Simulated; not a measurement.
# 1T-ZnBr2 bilayer, AA: dipole of the cell against applied field, fitted and tested on a withheld row

System: 1T-ZnBr2 bilayer, AA, 4 Br and 2 Zn in the cell. Cell as run: a = 3.745, b = 3.745, c = 27.222 Å, angles 90.0, 90.0, 120.0°, 6 atoms. From the study “1T-ZnBr2 bilayer (AA) in a perpendicular field”.

Method: plane-wave DFT, PBE-D3(BJ), built-in PAW; response to a field along the normal, atoms held. The program's warnings: xc potential rough in thin density. Semilocal functionals give gaps that are too small, and excitons are not included. Spin-orbit coupling is left out.

Computed values, one withheld:

```csv
applied field (V/Å),dipole of the cell (e·Å)
-0.1,-0.0617
0,0.0000
0.1,?
0.2,0.1233
0.3,0.1851
```

Q: What dipole of the cell should the row at applied field = 0.1 V/Å hold? Fit a suitable law to the other rows.

**Law.** In a weak field the induced dipole is proportional to the field, so the points should lie on a straight line whose intercept is the permanent dipole. In symbols, p = c0 + c1 F, with dipole of the cell in e·Å.

**Fit.** Least squares on 4 rows: the means are 0.1 for F and 0.061675 for the value; the sums about the means are Sxx = 0.1 and Sxy = 0.06169. So c1 = Sxy/Sxx = 0.6169 and c0 = 0.061675 − c1 × 0.1 = -1.5000e-5.

```csv
applied field (V/Å),computed,fit,computed − fit
-0.1,-0.0617,-0.06171,0.00001
0,0.0000,-0.00002,0.00002
0.2,0.1233,0.12337,-0.00006
0.3,0.1851,0.18505,0.00004
```

The slope, 0.617 e Å²/V, is the response of the cell; times 14.40 eV Å it is a polarisability volume α of 8.88 Å³. Over the cell's area of 12.14 Å², 4πα/A = 9.19 Å, which in a slab model is d (1 − 1/ε).

**Prediction.** At applied field = 0.1 V/Å the law predicts 0.06168 e·Å. The computed value is 0.0617 e·Å, within one unit of its last digit of the prediction. The row lies between fitted rows, so this is an interpolation. The miss is of the size of the rounding of the printed values.

Wall times in the study that this comes from, which may hold more runs than are used here (PBE-D3(BJ), ZnBr2, 6 atoms, k-mesh 18×18×1, cutoff 420 eV), all on 4 threads of AMD EPYC (Zen 3), shared host:

| run | runs | wall time |
| --- | --- | --- |
| SCF, bands and DOS | 1 | 34 s |
| SCF and bands | 4 | 33 to 37 s each |

[Logs are printed without paths, hosts, clocks, repeated set-up lines and the standing remarks that a program may print on its own settings, such as how far it seeks lower states.]

[Hosts, paths, dates, database ids (printed as entryN), source tags and the programs' standing remarks are cut or masked in the printed files.]

[Maps of the electrostatic potential energy from the program leave out the sawtooth potential of an applied field or a dipole correction, so their vacuum need not be flat; planar profiles and work functions include it.]
